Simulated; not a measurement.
# The stack of 2H-TaSeTe under 1T-ZrS2, shifted by two thirds of the diagonal under a gate, part 2 of 3

Wanted: Fermi level and gate voltage of the stack of 2H-TaSeTe under 1T-ZrS2, shifted by two thirds of the diagonal as it is charged.

Plane-wave DFT, PBE-D3(BJ), built-in PAW.

So far. Step 2 (Relaxing the slab): The lattice constant a goes from 3.701 to 3.588 Å.

## 3. Gated layer, added electrons 0, start network

The slab is cut off from its images along the normal. A charged sheet stands for each gate, the layer takes the opposite charge, and a barrier ahead of the sheet keeps electrons from leaking to it. The uncharged case sets the zero; a dense mesh is needed because few carriers fill a small part of the zone.

The cell differs from the one that the last finished run ended in (c 50.808 → 49.686 Å).

File input.yaml:

```yaml
crystal:
  lattice:
    - [3.5876175417, 0.0, 0.0]
    - [-1.7938087709, 3.1069679302, 0.0]
    - [0.0, 0.0, 49.6862779538]
  atoms:
    - { symbol: Te, position: [0.3333333333, 0.6666666667, 0.4015193092] }
    - { symbol: Ta, position: [0.0, 0.0, 0.4398271001] }
    - { symbol: Se, position: [0.3333333333, 0.6666666667, 0.4714465105] }
    - { symbol: S, position: [0.3333333333, 0.6666666667, 0.5386888396] }
    - { symbol: Zr, position: [0.6666666667, 0.3333333333, 0.5686097932] }
    - { symbol: S, position: [0.0, 0.0, 0.5984806908] }
  periodic: [true, true, false]
  symmetry: { detect: true }
kpoints:
  mp_grid: { grid: [48, 48, 1] }
  band_path:
    path: [[0, 0, 0], [0.5, 0, 0], [0.33333333, 0.33333333, 0], [0, 0, 0]]
    npoints: 16
hamiltonian:
  xc: pbe
  dispersion: d3bj
scf:
  occupations: { method: fermi_dirac, width: 0.02585 }
  convergence: { dr2_threshold: 1.0e-10 }
output:
  forces: true
  eigenvalues: true
  dos: { projected: true, e_range: [-3, 3], de: 0.01 }
  write_potential: true
  write_density: true
  volumetric_format: npy
  elf: true
external_charges:
  - { charge: 0, barrier: 10, axis: 3, height: 32.236, sigma: 0.25 }
```

Started as:

```console
> dft run input.yaml --threads 4 --pin off --max-ram 12288MiB --backend cpu --events-out ev --progress --plain --runs-dir out
```

Numbers of over 12 decimals in the logs are rounded to 6 here.

Output:

```text
[...]
Crystal: 6 atoms, lattice volume = 553.834 Å³
Basis set: ecut = 420 eV, 10637 PW (Γ), exchange–correlation on 48×48×720 points (8 copies of the dense FFT grid, shifted against one another)
Bands: 42, of which v1, the nominal top of the filled ones, is band 35 counted from 1 (34 counted from 0)
Symmetry: 6 space group operations
[...]
k-points: 217 of 2304 (time reversal used)
[...]
SCF iter   1: F=—  HF=-28377.532363 eV  |F-HF|=—  |Δ(HF+E_count)|=         —  Δρ=1.73e-3  dr2=1.65e-1  ethr=1.77e-3  ⟨swp⟩=14.8  Hψ=60669  notcnv=0  defer=36
[...]
SCF iter  16: F=-28377.524815 eV  HF=-28377.524815 eV  |F-HF|=8.15e-10  |Δ(HF+E_count)|=  8.99e-10  Δρ=4.86e-8  dr2=2.98e-11  ethr=1.00e-12  ⟨swp⟩=23.6  Hψ=70685  notcnv=0
SCF 1 converged in 16 iterations: F = -28377.524815 eV  dr2 = 2.98e-11
[...]
NSCF: frozen V_eff on 49 k-points
[...]
SCF converged after 16 iterations
Free energy (F): -28377.524815 eV
[...]
Internal energy: -28377.516508 eV  (E = F + TS)
E sigma→0 (E₀):  -28377.520661 eV
Entropy (-TS):   -0.008307 eV (-1.385 meV/atom)
Fermi energy:    -5.104693 eV
[...]
--- Forces (eV/Å), atoms and charges each counted from 1 ---
  atom   1  Te    -0.00000000     0.00000000     0.01584648
  atom   2  Ta     0.00000000     0.00000000    -0.01186160
  atom   3  Se     0.00000000     0.00000000    -0.00176192
  atom   4  S     -0.00000000    -0.00000000     0.00419964
  atom   5  Zr    -0.00000000    -0.00000000    -0.01481770
  atom   6  S      0.00000000     0.00000000    -0.08207505
  external charge   1     0.00000000     0.00000000     0.09047101
  max |Σ_I F_I| component, the external charges' with the atoms': 8.70e-7 eV/Å
--- Band table (eV; the first three rows and the last of 217) ---
  k-point 0: bands = [... 31 lower, -5.9857, -5.6001, -5.6001, -4.3951, -4.2924, -4.2924, -3.3865, -2.1217, ... 3 higher]
  k-point 1: bands = [... 31 lower, -6.0016, -5.6125, -5.6077, -4.3992, -4.2831, -4.2735, -3.3826, -2.1330, ... 3 higher]
  k-point 2: bands = [... 31 lower, -6.0468, -5.6485, -5.6298, -4.4119, -4.2606, -4.2195, -3.3705, -2.1632, ... 3 higher]
  k-point 216: bands = [... 31 lower, -7.8320, -7.7204, -6.5805, -4.6236, -3.4089, -3.3786, -2.8414, -2.8397, ... 3 higher]
```

Wall time 5.1 min (4 threads of Arm Neoverse V1, shared host); peak memory 3.4 GiB.

This step gave:

* energy at zero smearing: -28377.5207 eV
* potential beyond the upper barrier and gate, less the barrier, from the Fermi level: 5.274 eV

Running mean over a fixed 2.6 Å (it still follows the layers) of the planar mean; beyond a gate it holds the 10 eV model barrier. Electron's electrostatic potential energy less the Fermi level against z:

z (Å), electron's electrostatic potential energy less the Fermi level (eV) and a bar from the least value:
```
        4        4.9 #################
        5        4.9 #################
        6        4.9 #################
        7        4.9 #################
        8        4.9 #################
        9        4.9 #################
       10        4.9 #################
       11        4.9 #################
       12        4.9 #################
       13        4.9 #################
       14        4.9 #################
       15        4.9 #################
       16        4.9 #################
       17        4.8 #################
       18        3.6 ################
       19        1.3 #############
       20       -2.0 #########
       21       -6.2 ####
       22       -7.8 ##
       23       -5.9 ####
       24       -0.4 ###########
       25        2.1 ##############
       26       -0.2 ###########
       27       -5.9 ####
       28       -9.3 
       29       -8.6 #
       30       -2.4 ########
       31        2.8 ###############
       32        9.2 #######################
       33       13.2 ###########################
       34       15.3 ##############################
       35       15.3 ##############################
       36       15.3 ##############################
       37       15.3 ##############################
       38       15.3 ##############################
       39       15.3 ##############################
       40       15.3 ##############################
       41       15.3 ##############################
       42       15.3 ##############################
       43       15.3 ##############################
       44       15.3 ##############################
       45       15.3 ##############################
```

The density of states has structure finer than the step of the table below, so its rows give means over 0.2 eV, whole bins alone (the curve runs from -3 to 2 eV). Peaks (eV: height): -2.88: 7.47, -2.74: 10.4, -2.23: 11.8, -2.19: 11.1, -1.39: 22.0, -0.03: 5.40.

Table of density of states by energy, zero at the Fermi level; means over each step:

| energy (eV) | density of states (states/eV a cell) |
| --- | --- |
| -2.8 | 6.11 |
| -2.6 | 5.31 |
| -2.4 | 4.68 |
| -2.2 | 7.23 |
| -2.0 | 4.71 |
| -1.8 | 3.82 |
| -1.6 | 3.01 |
| -1.4 | 7.13 |
| -1.2 | 4.39 |
| -1.0 | 2.95 |
| -0.8 | 2.91 |
| -0.6 | 0.999 |
| -0.4 | 1.10 |
| -0.2 | 1.90 |
| 0.0 | 3.59 |
| 0.2 | 2.88 |
| 0.4 | 2.29 |
| 0.6 | 2.02 |
| 0.8 | 2.11 |
| 1.0 | 2.16 |
| 1.2 | 1.74 |
| 1.4 | 1.51 |
| 1.6 | 1.45 |
| 1.8 | 2.15 |

Projected DOS per atom over height of the atomic layer and energy from the Fermi level. Layers: Te Ta Se S Zr S from below.

Values in states/eV, 22 rows by 6 columns, each cell a mean:
```
0.03 0.42 0.03 0.25 1.31 0.25
0.01 0.08 0.01 0.18 1.06 0.18
0.00 0.01 0.00 0.17 1.10 0.17
0.00 0.01 0.01 0.17 1.31 0.17
0.00 0.03 0.01 0.22 1.75 0.22
0.01 0.16 0.06 0.19 1.29 0.20
0.03 0.49 0.14 0.17 0.97 0.18
0.11 1.04 0.19 0.15 0.84 0.15
0.33 2.20 0.42 0.06 0.33 0.06
0.28 1.54 0.37 0.01 0.03 0.01
0.10 0.71 0.20 0.00 0.03 0.01
0.46 0.60 0.10 0.00 0.00 0.00
1.45 1.06 0.32 0.08 0.01 0.07
1.33 0.68 0.55 0.35 0.05 0.32
2.61 1.17 1.53 0.71 0.17 0.59
0.93 0.47 0.48 0.75 0.14 0.76
0.52 0.20 0.26 1.11 0.24 1.18
0.69 0.32 0.34 1.38 0.32 1.53
0.74 1.16 1.27 1.65 0.35 1.85
0.65 0.96 1.13 0.78 0.27 0.84
0.94 1.23 1.85 0.69 0.33 0.70
0.83 0.56 1.05 0.87 0.55 1.18
```
Columns: height of the atomic layer (Å) from 19.9 to 29.7 (not evenly spaced); rows upwards: energy from the Fermi level (eV) from -2.98 to 1.97.

Electronic bands along the path, in eV, zero at the Fermi level:

| point | band 31 | band 32 | band 33 | band 34 | band 35 | band 36 | band 37 | band 38 |
| --- | --- | --- | --- | --- | --- | --- | --- | --- |
| Γ | -0.88 | -0.88 | -0.50 | -0.50 | 0.71 | 0.81 | 0.81 | 1.72 |
| halfway | -1.75 | -1.68 | -1.14 | -0.87 | -0.09 | 0.50 | 2.03 | 2.18 |
| M | -2.24 | -1.80 | -1.39 | -0.69 | -0.42 | 0.08 | 2.64 | 2.72 |
| halfway | -2.78 | -2.36 | -2.13 | -1.39 | 0.14 | 0.86 | 2.31 | 2.58 |
| K | -2.84 | -2.73 | -2.62 | -1.48 | 0.48 | 1.70 | 1.73 | 2.26 |
| halfway | -2.51 | -1.69 | -1.45 | -0.97 | 0.00 | 1.17 | 1.40 | 2.03 |
| Γ | -0.88 | -0.88 | -0.50 | -0.50 | 0.71 | 0.81 | 0.81 | 1.72 |

Force by atom:

| atom | x (eV/Å) | y (eV/Å) | z (eV/Å) | size |
| --- | --- | --- | --- | --- |
| Te1 | 0.0000 | 0.0000 | 0.0158 | 0.0158 |
| Ta2 | 0.0000 | 0.0000 | -0.0119 | 0.0119 |
| Se3 | 0.0000 | 0.0000 | -0.0018 | 0.0018 |
| S4 | 0.0000 | 0.0000 | 0.0042 | 0.0042 |
| Zr5 | 0.0000 | 0.0000 | -0.0148 | 0.0148 |
| S6 | 0.0000 | 0.0000 | -0.0821 | 0.0821 |

Electrostatic potential energy in the ca plane at fractional y = 0.667, with atoms of Te and Se and S within 0.2 Å of it. With pseudopotentials it is smooth inside the atoms' cores, unlike the true potential.

Values in eV, 5 rows by 16 columns, each cell a mean:
```
  0   0   0   0   0  -1  -2  -4 -10 -14  -4  -1   0  -1  -6 -15
  0   0   0   0   0  -1  -5 -11  -8 -10  -8  -4  -1  -3  -7 -11
  0   0   0   0   0  -1 -14 -10 -11  -7 -21 -16  -2 -18 -24  -6
  0   0   0   0   0  -2 -12  -3 -12  -8 -18 -17  -2 -22 -27  -5
  0   0   0   0   0  -1 -10 -16  -8  -8 -15  -8  -1  -8 -13  -8
```
Columns run along c (16.0 Å, from fractional 0.26 to 0.58 of the cell; values clipped at the 3rd and 97th percentile), rows up along a (3.6 Å). Atoms in or near the plane, at fractional coordinates: Te at (0.40, 0.33), Se at (0.47, 0.33), S at (0.54, 0.33).

Valence density in the ca plane at fractional y = 0.667, with atoms of Te and Se and S within 0.2 Å of it. It is the smooth field of the valence electrons, not physical close to the nuclei.

Ten steps, logarithmic in the rise over the least value, from '0' (0 e/Å³) to '9' (32 e/Å³), each cell a mean:
```
00000000000000011111111100000000000011111111
00000000000000000011111000000000000011111211
00000000000000111111111111000000011111111111
00000000000012222111111222100001122211000000
00000000000124664211112465310001233221000000
00000000000125886311113798420012312321000000
00000000000125775211113687410012322321000000
00000000000012443211112343210001233211000000
00000000000001111111111111100000111111111110
```
Columns run along c (16.0 Å, from fractional 0.29 to 0.62 of the cell), rows up along a (3.6 Å). Atoms in or near the plane, at fractional coordinates: Te at (0.40, 0.33), Se at (0.47, 0.33), S at (0.54, 0.33).

ELF in the ca plane at fractional y = 0.667, with atoms of Te and Se and S within 0.2 Å of it. It is the smooth field of the valence electrons, not physical close to the nuclei.

Ten even steps from '0' (0.00) to '9' (0.89), each cell a mean:
```
00000000000000001234443111123332100012331111
00000000000000000112332112112210000001110112
00000000000000123555665211235665300135663111
00000000000002478865567522478888720489998521
00000000000024799752135533677679931699778852
00000000000125899620014422574149941797017863
00000000000025799730024523575369941698348862
00000000000013689764346532588889831599999731
00000000000001246766666411367877510268886311
```
Columns run along c (16.0 Å, from fractional 0.26 to 0.58 of the cell), rows up along a (3.6 Å). Atoms in or near the plane, at fractional coordinates: Te at (0.40, 0.33), Se at (0.47, 0.33), S at (0.54, 0.33).

There is no gap.

## 4. Gated layer, added electrons 3×10¹³ per cm², start atoms

input.yaml, the sections that differ from step 3:

```yaml
total_charge: -0.03344
kpoints:
  mp_grid: { grid: [48, 48, 1] }
output:
  forces: true
  eigenvalues: true
  write_potential: true
  write_density: true
  volumetric_format: npy
external_charges:
  - { charge: 0, barrier: 10, axis: 3, height: 32.236, sigma: 0.25 }
  - { charge: 0.03344, axis: 3, height: 33.736, sigma: 0.33 }
# crystal, hamiltonian, scf: as in step 3
```

Output:

```text
[...]
Crystal: 6 atoms, lattice volume = 553.834 Å³
Basis set: ecut = 420 eV, 10637 PW (Γ), exchange–correlation on 48×48×720 points (8 copies of the dense FFT grid, shifted against one another)
Bands: 42, of which v1, the nominal top of the filled ones, is band 35 counted from 1 (34 counted from 0)
Symmetry: 6 space group operations
[...]
k-points: 217 of 2304 (time reversal used)
[...]
SCF iter   1: F=—  HF=-28378.759913 eV  |F-HF|=—  |Δ(HF+E_count)|=         —  Δρ=2.06e-2  dr2=6.80e0  ethr=3.10e-3  ⟨swp⟩=14.1  Hψ=59257  notcnv=0
[...]
SCF iter  16: F=-28377.672694 eV  HF=-28377.672694 eV  |F-HF|=6.11e-10  |Δ(HF+E_count)|=   2.00e-9  Δρ=5.12e-8  dr2=3.25e-11  ethr=1.00e-12  ⟨swp⟩=26.5  Hψ=77978  notcnv=0
SCF 1 converged in 16 iterations: F = -28377.672694 eV  dr2 = 3.25e-11
[...]
SCF converged after 16 iterations
Free energy (F): -28377.672694 eV
[...]
Internal energy: -28377.663265 eV  (E = F + TS)
E sigma→0 (E₀):  -28377.667980 eV
Entropy (-TS):   -0.009429 eV (-1.571 meV/atom)
Fermi energy:    -4.213979 eV
[...]
--- Forces (eV/Å), atoms and charges each counted from 1 ---
  atom   1  Te     0.00000000     0.00000000     0.02308462
  atom   2  Ta     0.00000000     0.00000000    -0.02071287
  atom   3  Se     0.00000000     0.00000000     0.00160766
  atom   4  S     -0.00000000    -0.00000000     0.02609379
  atom   5  Zr     0.00000000    -0.00000000    -0.13425775
  atom   6  S      0.00000000     0.00000000     0.00955513
  external charge   1     0.00000000     0.00000000     0.10370242
  external charge   2     0.00000000     0.00000000    -0.00907326
  max |Σ_I F_I| component, the external charges' with the atoms': 2.56e-7 eV/Å
--- Band table (eV; the first three rows and the last of 217) ---
  k-point 0: bands = [... 31 lower, -5.1921, -4.7095, -4.7095, -3.5254, -3.4819, -3.4819, -2.5822, -1.2331, ... 3 higher]
  k-point 1: bands = [... 31 lower, -5.2078, -4.7219, -4.7171, -3.5299, -3.4721, -3.4632, -2.5786, -1.2446, ... 3 higher]
  k-point 2: bands = [... 31 lower, -5.2527, -4.7580, -4.7391, -3.5431, -3.4487, -3.4096, -2.5674, -1.2753, ... 3 higher]
  k-point 216: bands = [... 31 lower, -6.9816, -6.9333, -5.6984, -3.7328, -2.5989, -2.4883, -2.0434, -2.0362, ... 3 higher]
```

Run time: 4.6 min. Hardware: 4 threads; peak memory 3.4 GiB; 18 min of CPU time.

This step gave:

```yaml
energy_at_zero_smearing: -28377.6680 eV
potential_beyond_the_upper_barrier_and_gate_less_the_barrier_from_the_fermi_level: 3.495 eV
```

Force by atom:

| atom | x (eV/Å) | y (eV/Å) | z (eV/Å) | size |
| --- | --- | --- | --- | --- |
| Te1 | 0.000 | 0.000 | 0.023 | 0.023 |
| Ta2 | 0.000 | 0.000 | -0.021 | 0.021 |
| Se3 | 0.000 | 0.000 | 0.002 | 0.002 |
| S4 | 0.000 | 0.000 | 0.026 | 0.026 |
| Zr5 | 0.000 | 0.000 | -0.134 | 0.134 |
| S6 | 0.000 | 0.000 | 0.010 | 0.010 |

Against the uncharged case this takes +1.78 V.

## 5. Gated layer, added electrons -3×10¹³ per cm², start atoms

input.yaml, as its differences from that of step 4:

```diff
@@ -14,3 +14,3 @@
   symmetry: { detect: true }
-total_charge: -0.03344
+total_charge: 0.03344
 kpoints:
@@ -31,2 +31,2 @@
   - { charge: 0, barrier: 10, axis: 3, height: 32.236, sigma: 0.25 }
-  - { charge: 0.03344, axis: 3, height: 33.736, sigma: 0.33 }
+  - { charge: -0.03344, axis: 3, height: 33.736, sigma: 0.33 }
```

Output:

```text
[...]
Crystal: 6 atoms, lattice volume = 553.834 Å³
Basis set: ecut = 420 eV, 10637 PW (Γ), exchange–correlation on 48×48×720 points (8 copies of the dense FFT grid, shifted against one another)
Bands: 42, of which v1, the nominal top of the filled ones, is band 34 counted from 1 (33 counted from 0)
Symmetry: 6 space group operations
[...]
k-points: 217 of 2304 (time reversal used)
[...]
--- Band table (eV; the first three rows and the last of 217) ---
  k-point 0: bands = [... 30 lower, -6.6809, -6.6809, -6.6143, -6.6143, -5.3562, -4.9916, -4.9916, -4.1017, ... 4 higher]
  k-point 1: bands = [... 30 lower, -6.7166, -6.6962, -6.6278, -6.6225, -5.3605, -4.9829, -4.9727, -4.0975, ... 4 higher]
  k-point 2: bands = [... 30 lower, -6.8202, -6.7405, -6.6649, -6.6458, -5.3738, -4.9619, -4.9185, -4.0845, ... 4 higher]
  k-point 216: bands = [... 30 lower, -8.6721, -8.5937, -8.4048, -7.5595, -5.6422, -4.3954, -4.1082, -3.5429, ... 4 higher]
[key lines of the parts left out:]
SCF converged after 17 iterations
Free energy (F): -28377.316642 eV
Fermi energy:    -6.121556 eV
```

Wall time 5 min (4 threads); peak memory 3.4 GiB.

Against the uncharged case this takes -2.03 V.

## 6. Gated layer, added electrons 8×10¹³ per cm², start atoms

input.yaml, as its differences from that of step 5:

```diff
@@ -14,3 +14,3 @@
   symmetry: { detect: true }
-total_charge: 0.03344
+total_charge: -0.089173
 kpoints:
@@ -31,2 +31,2 @@
   - { charge: 0, barrier: 10, axis: 3, height: 32.236, sigma: 0.25 }
-  - { charge: -0.03344, axis: 3, height: 33.736, sigma: 0.33 }
+  - { charge: 0.089173, axis: 3, height: 33.736, sigma: 0.33 }
```

Output:

```text
[...]
Crystal: 6 atoms, lattice volume = 553.834 Å³
Basis set: ecut = 420 eV, 10637 PW (Γ), exchange–correlation on 48×48×720 points (8 copies of the dense FFT grid, shifted against one another)
Bands: 42, of which v1, the nominal top of the filled ones, is band 35 counted from 1 (34 counted from 0)
Symmetry: 6 space group operations
[...]
k-points: 217 of 2304 (time reversal used)
[...]
--- Band table (eV; the first three rows and the last of 217) ---
  k-point 0: bands = [... 31 lower, -3.8440, -3.2917, -3.2917, -2.1259, -2.1026, -2.1026, -1.2261, 0.1843, ... 3 higher]
  k-point 1: bands = [... 31 lower, -3.8595, -3.3041, -3.2993, -2.1308, -2.0925, -2.0841, -1.2228, 0.1727, ... 3 higher]
  k-point 2: bands = [... 31 lower, -3.9038, -3.3403, -3.3213, -2.1438, -2.0693, -2.0312, -1.2127, 0.1418, ... 3 higher]
  k-point 216: bands = [... 31 lower, -5.5938, -5.5806, -4.2839, -2.3148, -1.2207, -1.0705, -0.6872, -0.6733, ... 3 higher]
[key lines of the parts left out:]
SCF converged after 15 iterations
Free energy (F): -28377.798507 eV
Fermi energy:    -2.796181 eV
```

Elapsed: 4.5 min, on 4 threads; peak memory 3.4 GiB; 18 min of CPU time.

Against the uncharged case this takes +4.61 V.

## 7. Gated layer, added electrons -8×10¹³ per cm², start atoms

input.yaml, as its differences from that of step 6:

```diff
@@ -14,3 +14,3 @@
   symmetry: { detect: true }
-total_charge: -0.089173
+total_charge: 0.089173
 kpoints:
@@ -31,2 +31,2 @@
   - { charge: 0, barrier: 10, axis: 3, height: 32.236, sigma: 0.25 }
-  - { charge: 0.089173, axis: 3, height: 33.736, sigma: 0.33 }
+  - { charge: -0.089173, axis: 3, height: 33.736, sigma: 0.33 }
```

Output:

```text
[...]
Crystal: 6 atoms, lattice volume = 553.834 Å³
Basis set: ecut = 420 eV, 10637 PW (Γ), exchange–correlation on 48×48×720 points (8 copies of the dense FFT grid, shifted against one another)
Bands: 42, of which v1, the nominal top of the filled ones, is band 34 counted from 1 (33 counted from 0)
Symmetry: 6 space group operations
[...]
k-points: 217 of 2304 (time reversal used)
[...]
--- Band table (eV; the first three rows and the last of 217) ---
  k-point 0: bands = [... 30 lower, -8.3129, -8.3129, -7.8611, -7.8611, -6.9718, -6.1785, -6.1785, -5.2984, ... 4 higher]
  k-point 1: bands = [... 30 lower, -8.3249, -8.3205, -7.8979, -7.8771, -6.9766, -6.1700, -6.1596, -5.2950, ... 4 higher]
  k-point 2: bands = [... 30 lower, -8.3597, -8.3427, -8.0023, -7.9225, -6.9916, -6.1494, -6.1055, -5.2849, ... 4 higher]
  k-point 216: bands = [... 30 lower, -10.0702, -9.6885, -9.5723, -9.1677, -7.3372, -6.0865, -5.2964, -4.7491, ... 4 higher]
[key lines of the parts left out:]
SCF converged after 15 iterations
Free energy (F): -28376.824899 eV
Fermi energy:    -7.811601 eV
```

Wall time 4.8 min (4 threads); peak memory 3.4 GiB.

Against the uncharged case this takes -5.40 V.

(Part 2 of 3 ends here.)

[Logs are printed without paths, hosts, clocks, repeated set-up lines and the standing remarks that a program may print on its own settings, such as how far it seeks lower states.]

[Hosts, paths, dates, database ids (printed as entryN), source tags and the programs' standing remarks are cut or masked in the printed files.]

[Maps of the electrostatic potential energy from the program leave out the sawtooth potential of an applied field or a dipole correction, so their vacuum need not be flat; planar profiles and work functions include it.]
